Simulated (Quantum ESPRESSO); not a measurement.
# FeSb: parallel and opposed starts

Wanted: the moments of FeSb and the energy of each order that was tried.

Calculated with Quantum ESPRESSO 7.5; LDA; plane waves with GBRV 1.5 LDA potentials, no spin-orbit coupling.

The database entry behind the starting cell differs from later determinations by our own check (0.1 to 0.3 % short, probably kX units), so it need not match the best structure at ambient conditions.

### 1. Set-up

Symmetry: P6_3/mmc, No. 194, hexagonal system. The conventional cell has a = 4.060 Å, b = 4.060 Å, c = 5.130 Å, α = 90.00°, β = 90.00°, γ = 120.00°. Nearest to Fe lie 2 Fe at 2.56 Å and 6 Sb at 2.67 Å. Nearest to Sb lie 6 Fe at 2.67 Å. Farther neighbours are not listed.

The cell comes from the Crystallography Open Database.

### 2. Run 1, typed as ferro ++

The signs are those of the starting moments on the seeded atoms, the atoms that are given a moment.

pw.in

```
&CONTROL
  calculation = 'scf'
  prefix = 'pwscf'
  outdir = './tmp'
  pseudo_dir = './pseudo'
  disk_io = 'nowf'
/
&SYSTEM
  ibrav = 0
  nat = 4
  ntyp = 2
  ecutwfc = 40
  ecutrho = 280
  nbnd = 43
  occupations = 'smearing'
  smearing = 'fd'
  degauss = 0.00734986
  nspin = 2
  starting_magnetization(1) = 0.175
  starting_magnetization(2) = 0
/
&ELECTRONS
  conv_thr = 8d-09
  electron_maxstep = 150
  mixing_beta = 0.3
/
ATOMIC_SPECIES
Fe     55.8450 fe_lda_v1.5.uspp.F.UPF
Sb    121.7600 sb_lda_v1.4.uspp.F.UPF
CELL_PARAMETERS angstrom
   4.0600000000    0.0000000000    0.0000000000
  -2.0300000000    3.5160631394    0.0000000000
   0.0000000000    0.0000000000    5.1300000000
ATOMIC_POSITIONS crystal
Fe      0.0000000000    0.0000000000    0.0000000000
Fe      0.0000000000    0.0000000000    0.5000000000
Sb      0.3333333333    0.6666666667    0.2500000000
Sb      0.6666666667    0.3333333333    0.7500000000
K_POINTS automatic
8 8 8 0 0 0
```

The run is started by

```
> OMP_NUM_THREADS=1 mpirun -n 4 pw.x -nk 4 -in pw.in > pw.out
```

What it wrote:

```text
Program PWSCF v.7.5 starts

     Message from routine setup:
     using ibrav=0 with symmetry is DISCOURAGED, use correct ibrav instead

     K-points division:     npool     =       4
     Subspace diagonalization in iterative solution of the eigenvalue problem:

     G-vector sticks info
     --------------------
     sticks:   dense  smooth     PW     G-vecs:    dense   smooth      PW
     Sum        1147     649    199                39093    16887    2763

     Using Slab Decomposition

     bravais-lattice index     =            0
     lattice parameter (alat)  =       7.6723  a.u.
     unit-cell volume          =     494.1931 (a.u.)^3
     number of atoms/cell      =            4
     number of atomic types    =            2
     number of electrons       =        62.00
     number of Kohn-Sham states=           43
     kinetic-energy cutoff     =      40.0000  Ry
     charge density cutoff     =     280.0000  Ry
     scf convergence threshold =      8.0E-09
     mixing beta               =       0.3000
     number of iterations used =            8  plain     mixing
     Exchange-correlation=  SLA  PZ   NOGX NOGC
                           (   1   1   0   0   0   0   0)

     celldm(1)=   7.672288  celldm(2)=   0.000000  celldm(3)=   0.000000
     celldm(4)=   0.000000  celldm(5)=   0.000000  celldm(6)=   0.000000

     crystal axes: (cart. coord. in units of alat)
               a(1) = (   1.000000   0.000000   0.000000 )
               a(2) = (  -0.500000   0.866025   0.000000 )
               a(3) = (   0.000000   0.000000   1.263547 )

     reciprocal axes: (cart. coord. in units 2 pi/alat)
               b(1) = (  1.000000  0.577350 -0.000000 )
               b(2) = (  0.000000  1.154701  0.000000 )
               b(3) = (  0.000000 -0.000000  0.791423 )

     PseudoPot. # 1 for Fe read from file:
     fe_lda_v1.5.uspp.F.UPF
     Pseudo is Ultrasoft + core correction, Zval = 16.0
     Generated by new atomic code, or converted to UPF format
     Using radial grid of  861 points,  6 beta functions with:
                l(1) =   0
                l(2) =   0
                l(3) =   1
                l(4) =   1
                l(5) =   2
                l(6) =   2
     Q(r) pseudized with  8 coefficients,  rinner =    1.000   1.000   1.000
                                                       1.000   1.000

     PseudoPot. # 2 for Sb read from file:
     sb_lda_v1.4.uspp.F.UPF
     Pseudo is Ultrasoft + core correction, Zval = 15.0
     Generated by new atomic code, or converted to UPF format
     Using radial grid of  891 points,  6 beta functions with:
                l(1) =   0
                l(2) =   0
                l(3) =   1
                l(4) =   1
                l(5) =   2
                l(6) =   2
     Q(r) pseudized with  8 coefficients,  rinner =    1.350   1.350   1.350
                                                       1.350   1.350

     atomic species   valence    mass     pseudopotential
     Fe               16.00    55.84500     Fe( 1.00)
     Sb               15.00   121.76000     Sb( 1.00)

     Starting magnetic structure
     atomic species   magnetization
     Fe              0.175
     Sb              0.000

     24 Sym. Ops., with inversion, found (12 have fractional translation)

   Cartesian axes

     site n.     atom                  positions (alat units)
         1        Fe     tau(   1) = (   0.0000000   0.0000000   0.0000000  )
         2        Fe     tau(   2) = (   0.0000000   0.0000000   0.6317734  )
         3        Sb     tau(   3) = (  -0.0000000   0.5773503   0.3158867  )
         4        Sb     tau(   4) = (   0.5000000   0.2886751   0.9476601  )

     number of k points=    50  Fermi-Dirac smearing, width (Ry)=  0.0073
                       cart. coord. in units 2pi/alat
        k(    1) = (   0.0000000   0.0000000   0.0000000), wk =   0.0019531
        k(    2) = (   0.0000000   0.0000000   0.0989279), wk =   0.0039062
        k(    3) = (   0.0000000   0.0000000   0.1978558), wk =   0.0039062
        k(    4) = (   0.0000000   0.0000000   0.2967836), wk =   0.0039062
        k(    5) = (   0.0000000   0.0000000  -0.3957115), wk =   0.0019531
        [... 45 further k-points ...]

     Dense  grid:    39093 G-vectors     FFT dimensions: (  45,  45,  54)

     Smooth grid:    16887 G-vectors     FFT dimensions: (  32,  32,  40)

     Check: negative core charge=   -0.000026
     Generating pointlists ...
     new r_m :   0.2606 (alat units)  1.9994 (a.u.) for type    1
     new r_m :   0.2715 (alat units)  2.0828 (a.u.) for type    2

     Initial potential from superposition of free atoms

     starting charge      58.0000, renormalised to      62.0000
     Starting wfcs are   44 randomized atomic wfcs

     Self-consistent Calculation

     iteration #  1     ecut=    40.00 Ry     beta= 0.30
     Davidson diagonalization with overlap
     ethr =  1.00E-02,  avg # of iterations =  5.8

     total energy              =    -868.02846960 Ry
     estimated scf accuracy    <       8.31556564 Ry

     total magnetization       =     3.34 Bohr mag/cell
     absolute magnetization    =     3.87 Bohr mag/cell

     iteration #  2     ecut=    40.00 Ry     beta= 0.30
     Davidson diagonalization with overlap
     ethr =  1.00E-02,  avg # of iterations =  2.6

     total energy              =    -868.46265619 Ry
     estimated scf accuracy    <      11.02620653 Ry

     total magnetization       =     0.66 Bohr mag/cell
     absolute magnetization    =     1.31 Bohr mag/cell

     iteration #  3     ecut=    40.00 Ry     beta= 0.30
     Davidson diagonalization with overlap
     ethr =  1.00E-02,  avg # of iterations =  1.6

     total energy              =    -869.63498472 Ry
     estimated scf accuracy    <       0.71444590 Ry

     total magnetization       =     3.52 Bohr mag/cell
     absolute magnetization    =     4.05 Bohr mag/cell

     [... further iterations left out ...]

     iteration # 11     ecut=    40.00 Ry     beta= 0.30
     Davidson diagonalization with overlap
     ethr =  5.19E-08,  avg # of iterations =  2.3

     total energy              =    -869.74895761 Ry
     estimated scf accuracy    <       0.00001484 Ry

     total magnetization       =     2.97 Bohr mag/cell
     absolute magnetization    =     3.48 Bohr mag/cell

     iteration # 12     ecut=    40.00 Ry     beta= 0.30
     Davidson diagonalization with overlap
     ethr =  2.39E-08,  avg # of iterations =  1.5

     total energy              =    -869.74896137 Ry
     estimated scf accuracy    <       0.00000035 Ry

     total magnetization       =     2.99 Bohr mag/cell
     absolute magnetization    =     3.49 Bohr mag/cell

     iteration # 13     ecut=    40.00 Ry     beta= 0.30
     Davidson diagonalization with overlap
     ethr =  5.67E-10,  avg # of iterations =  2.6

     total energy              =    -869.74896177 Ry
     estimated scf accuracy    <       0.00000004 Ry

     total magnetization       =     2.99 Bohr mag/cell
     absolute magnetization    =     3.50 Bohr mag/cell

     iteration # 14     ecut=    40.00 Ry     beta= 0.30
     Davidson diagonalization with overlap
     ethr =  5.67E-11,  avg # of iterations =  2.0

     Magnetic moment per site  (integrated on atomic sphere of radius R)
     atom   1 (R=0.261)  charge= 14.6458  magn=  1.5860
     atom   2 (R=0.261)  charge= 14.6458  magn=  1.5860
     atom   3 (R=0.271)  charge= 12.1708  magn= -0.0583
     atom   4 (R=0.271)  charge= 12.1708  magn= -0.0583

     End of self-consistent calculation

     Number of k-points >= 100: set verbosity='high' to print the bands.

     the Fermi energy is    13.9388 ev

!    total energy              =    -869.74896178 Ry
     estimated scf accuracy    <          4.4E-09 Ry
     smearing contrib. (-TS)   =      -0.01124582 Ry
     internal energy E=F+TS    =    -869.73771596 Ry

     The total energy is F=E-TS. E is the sum of the following terms:
     one-electron contribution =    -441.20309171 Ry
     hartree contribution      =     256.19215201 Ry
     xc contribution           =    -144.58674079 Ry
     ewald contribution        =    -540.14003548 Ry

     total magnetization       =     2.99 Bohr mag/cell
     absolute magnetization    =     3.50 Bohr mag/cell

     convergence has been achieved in  14 iterations

=------------------------------------------------------------------------------=
   JOB DONE.
=------------------------------------------------------------------------------=
```

Wall time 39 s (4 MPI ranks of Arm Neoverse V2, shared host); peak memory 0.54 GiB; 2.6 min of CPU time.

Spin moment in the atom's sphere by atom:

```
atom  spin moment in the atom's sphere (μB)
 Fe1                                   1.59
 Fe2                                   1.59
 Sb3                                  -0.06
 Sb4                                  -0.06
```

Read from the output:

* smearing term TS: 0.1530 eV
* magnetization: 2.993 μB
* absolute magnetization: 3.498 μB
* final state: ferromagnetic

### 3. Run 2 (antiferro q=(0,1/2,1/2) +−+−)

The cell is doubled to 8 atoms to hold this order. The wavevector q is in fractions of the reciprocal vectors of the crystal's primitive cell, as the cells of these inputs are built from it; moments change sign between cells as cos(2π q·R).

pw.in

```
&CONTROL
  calculation = 'scf'
  prefix = 'pwscf'
  outdir = './tmp'
  pseudo_dir = './pseudo'
  disk_io = 'nowf'
/
&SYSTEM
  ibrav = 0
  nat = 8
  ntyp = 3
  ecutwfc = 40
  ecutrho = 280
  nbnd = 77
  occupations = 'smearing'
  smearing = 'fd'
  degauss = 0.00734986
  nspin = 2
  starting_magnetization(1) = 0.175
  starting_magnetization(2) = -0.175
  starting_magnetization(3) = 0
/
&ELECTRONS
  conv_thr = 1.6d-08
  electron_maxstep = 150
  mixing_beta = 0.3
/
ATOMIC_SPECIES
Fe1    55.8450 fe_lda_v1.5.uspp.F.UPF
Fe2    55.8450 fe_lda_v1.5.uspp.F.UPF
Sb    121.7600 sb_lda_v1.4.uspp.F.UPF
CELL_PARAMETERS angstrom
   4.0600000000    0.0000000000    0.0000000000
  -4.0600000000    7.0321262788    0.0000000000
  -2.0300000000    3.5160631394    5.1300000000
ATOMIC_POSITIONS crystal
Fe1     0.0000000000    0.0000000000    0.0000000000
Fe2     0.0000000000    0.5000000000    0.0000000000
Fe1     0.0000000000    0.7500000000    0.5000000000
Fe2     0.0000000000    0.2500000000    0.5000000000
Sb      0.3333333333    0.2083333333    0.2500000000
Sb      0.3333333333    0.7083333333    0.2500000000
Sb      0.6666666667    0.7916666666    0.7500000000
Sb      0.6666666667    0.2916666666    0.7500000000
K_POINTS automatic
8 4 8 0 0 0
```

What it wrote:

```text
[banner, memory and clock lines left out]
Program PWSCF v.7.5 starts

     Message from routine setup:
     using ibrav=0 with symmetry is DISCOURAGED, use correct ibrav instead

     bravais-lattice index     =            0
     lattice parameter (alat)  =       7.6723  a.u.
     unit-cell volume          =     988.3862 (a.u.)^3
     number of atoms/cell      =            8
     number of atomic types    =            3
     number of electrons       =       124.00
     number of Kohn-Sham states=           77
     kinetic-energy cutoff     =      40.0000  Ry
     charge density cutoff     =     280.0000  Ry
     scf convergence threshold =      1.6E-08
     mixing beta               =       0.3000
     number of iterations used =            8  plain     mixing
     Exchange-correlation=  SLA  PZ   NOGX NOGC
                           (   1   1   0   0   0   0   0)

     celldm(1)=   7.672288  celldm(2)=   0.000000  celldm(3)=   0.000000
     celldm(4)=   0.000000  celldm(5)=   0.000000  celldm(6)=   0.000000

     crystal axes: (cart. coord. in units of alat)
               a(1) = (   1.000000   0.000000   0.000000 )
               a(2) = (  -1.000000   1.732051   0.000000 )
               a(3) = (  -0.500000   0.866025   1.263547 )

     reciprocal axes: (cart. coord. in units 2 pi/alat)
               b(1) = (  1.000000  0.577350  0.000000 )
               b(2) = (  0.000000  0.577350 -0.395712 )
               b(3) = (  0.000000 -0.000000  0.791423 )

     PseudoPot. # 1 for Fe read from file:
     fe_lda_v1.5.uspp.F.UPF
     Pseudo is Ultrasoft + core correction, Zval = 16.0

     PseudoPot. # 2 for Fe read from file:
     fe_lda_v1.5.uspp.F.UPF
     Pseudo is Ultrasoft + core correction, Zval = 16.0

     PseudoPot. # 3 for Sb read from file:
     sb_lda_v1.4.uspp.F.UPF
     Pseudo is Ultrasoft + core correction, Zval = 15.0

     atomic species   valence    mass     pseudopotential
     Fe1              16.00    55.84500     Fe( 1.00)
     Fe2              16.00    55.84500     Fe( 1.00)
     Sb               15.00   121.76000     Sb( 1.00)

     Starting magnetic structure
     atomic species   magnetization
     Fe1             0.175
     Fe2            -0.175
     Sb              0.000

      4 Sym. Ops. (no inversion) found ( 2 have fractional translation)

   Cartesian axes

     site n.     atom                  positions (alat units)
         1        Fe1    tau(   1) = (   0.0000000   0.0000000   0.0000000  )
         2        Fe2    tau(   2) = (  -0.5000000   0.8660254   0.0000000  )
         3        Fe1    tau(   3) = (  -1.0000000   1.7320508   0.6317734  )
         4        Fe2    tau(   4) = (  -0.5000000   0.8660254   0.6317734  )
         5        Sb     tau(   5) = (  -0.0000000   0.5773503   0.3158867  )
         6        Sb     tau(   6) = (  -0.5000000   1.4433757   0.3158867  )
         7        Sb     tau(   7) = (  -0.5000000   2.0207259   0.9476601  )
         8        Sb     tau(   8) = (   0.0000000   1.1547005   0.9476601  )

     number of k points=    55  Fermi-Dirac smearing, width (Ry)=  0.0073
                       cart. coord. in units 2pi/alat
        k(    1) = (   0.0000000   0.0000000   0.0000000), wk =   0.0039062
        k(    2) = (   0.0000000   0.0000000   0.0989279), wk =   0.0078125
        k(    3) = (   0.0000000   0.0000000   0.1978558), wk =   0.0078125
        k(    4) = (   0.0000000   0.0000000   0.2967836), wk =   0.0078125
        k(    5) = (   0.0000000   0.0000000  -0.3957115), wk =   0.0039062
        [... 50 further k-points ...]

     Dense  grid:    78109 G-vectors     FFT dimensions: (  45,  96,  72)

     Smooth grid:    33747 G-vectors     FFT dimensions: (  32,  64,  50)

     Check: negative core charge=   -0.000026
     Generating pointlists ...
     new r_m :   0.2606 (alat units)  1.9994 (a.u.) for type    1
     new r_m :   0.2606 (alat units)  1.9994 (a.u.) for type    2
     new r_m :   0.2715 (alat units)  2.0828 (a.u.) for type    3

     Initial potential from superposition of free atoms

     starting charge     115.9999, renormalised to     124.0000
     Starting wfcs are   88 randomized atomic wfcs

     Self-consistent Calculation

     iteration #  1     ecut=    40.00 Ry     beta= 0.30
     Davidson diagonalization with overlap
     ethr =  1.00E-02,  avg # of iterations =  3.3

     total energy              =   -1736.17075647 Ry
     estimated scf accuracy    <      16.36226671 Ry

     total magnetization       =     0.00 Bohr mag/cell
     absolute magnetization    =     7.65 Bohr mag/cell

     iteration #  2     ecut=    40.00 Ry     beta= 0.30
     Davidson diagonalization with overlap
     ethr =  1.00E-02,  avg # of iterations =  3.0

     total energy              =   -1737.02800194 Ry
     estimated scf accuracy    <      21.04931253 Ry

     total magnetization       =     0.00 Bohr mag/cell
     absolute magnetization    =     2.51 Bohr mag/cell

     [... further iterations left out ...]

     iteration # 14     ecut=    40.00 Ry     beta= 0.30
     Davidson diagonalization with overlap
     ethr =  6.55E-10,  avg # of iterations =  2.0

     total energy              =   -1739.48927242 Ry
     estimated scf accuracy    <       0.00000010 Ry

     total magnetization       =     0.00 Bohr mag/cell
     absolute magnetization    =     7.18 Bohr mag/cell

     iteration # 15     ecut=    40.00 Ry     beta= 0.30
     Davidson diagonalization with overlap
     ethr =  7.86E-11,  avg # of iterations =  2.9

     Magnetic moment per site  (integrated on atomic sphere of radius R)
     atom   1 (R=0.261)  charge= 14.6434  magn=  1.6515
     atom   2 (R=0.261)  charge= 14.6433  magn= -1.6514
     atom   3 (R=0.261)  charge= 14.6434  magn=  1.6515
     atom   4 (R=0.261)  charge= 14.6433  magn= -1.6514
     atom   5 (R=0.271)  charge= 12.1683  magn=  0.0105
     atom   6 (R=0.271)  charge= 12.1683  magn= -0.0105
     atom   7 (R=0.271)  charge= 12.1774  magn=  0.0000
     atom   8 (R=0.271)  charge= 12.1774  magn= -0.0000

     End of self-consistent calculation

     Number of k-points >= 100: set verbosity='high' to print the bands.

     the Fermi energy is    13.9464 ev

!    total energy              =   -1739.48927249 Ry
     estimated scf accuracy    <       0.00000001 Ry
     smearing contrib. (-TS)   =      -0.02177125 Ry
     internal energy E=F+TS    =   -1739.46750124 Ry

     The total energy is F=E-TS. E is the sum of the following terms:
     one-electron contribution =    -882.34959930 Ry
     hartree contribution      =     512.35023311 Ry
     xc contribution           =    -289.18806409 Ry
     ewald contribution        =   -1080.28007095 Ry

     total magnetization       =     0.00 Bohr mag/cell
     absolute magnetization    =     7.18 Bohr mag/cell

     convergence has been achieved in  15 iterations
```

The job ended after 4.2 min (4 MPI ranks; peak memory 1.1 GiB; 17 min of CPU time).

Spin moment in the atom's sphere by atom:

```
atom  spin moment in the atom's sphere (μB)
 Fe1                                   1.65
 Fe2                                  -1.65
 Fe3                                   1.65
 Fe4                                  -1.65
 Sb5                                   0.01
 Sb6                                  -0.01
 Sb7                                   0.00
 Sb8                                   0.00
```

Read from the output:

* smearing term TS: 0.2962 eV
* magnetization: 0 μB
* absolute magnetization: 7.181 μB
* final state: antiferromagnetic

[end of part 1 of 2]

[Logs and program files are shortened in this print: banners, set-up blocks, solver, clock and traceback lines can be left out without a mark of their own.]

[Logs are printed without paths, hosts, clocks, repeated set-up lines and the standing remarks that a program may print on its own settings, such as how far it seeks lower states.]

[Hosts, paths, dates, database ids (printed as entryN), source tags and the programs' standing remarks are cut or masked in the printed files.]

[Where a cell is said to come from a database of computed structures, the database is the Materials Project.]
